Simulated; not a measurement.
Entries from a set of simulations; values are calculated unless marked as measured.

```xyz
9
Lattice="9.970 0.000 0.000 0.000 11.283 0.000 0.000 0.000 4.182" Properties=species:S:1:pos:R:3 subject="W wire along [110], 9 atoms a period: bands along the axis" method="DFT PBE, plane waves, PAW; relaxation of a wire's period; PAW set soft_1 (and 1 further level or step)" program="unnamed code" settings_of_one_run="cutoff 420 eV, 1×1×18 k-mesh, Fermi-Dirac occupations, smearing width 0.05 eV, PAW set soft 1" cost="2 runs, 57 s in all on 4 threads of Intel Xeon Platinum 8488C (Sapphire Rapids), shared host (the runs of this entry)" notes="Values taken over the cell’s volume include its vacuum. Spin-orbit coupling is left out. Spin-orbit coupling is left out, which matters for the bands of heavy atoms." cell_length_pbe="4.182 Å" ballistic_conductance_by_band_crossings_a_lower_bound_pbe="5 G₀"
W     3.484    7.652    0.000
W     4.985    5.642    0.000
W     6.486    7.652    0.000
W     3.424    5.642    2.091
W     4.985    3.426    2.091
W     4.985    7.857    2.091
W     6.546    5.642    2.091
W     3.484    3.632    0.000
W     6.486    3.632    0.000
```

[Logs are printed without paths, hosts, clocks, repeated set-up lines and the standing remarks that a program may print on its own settings, such as how far it seeks lower states.]

[Hosts, paths, dates, database ids (printed as entryN), source tags and the programs' standing remarks are cut or masked in the printed files.]
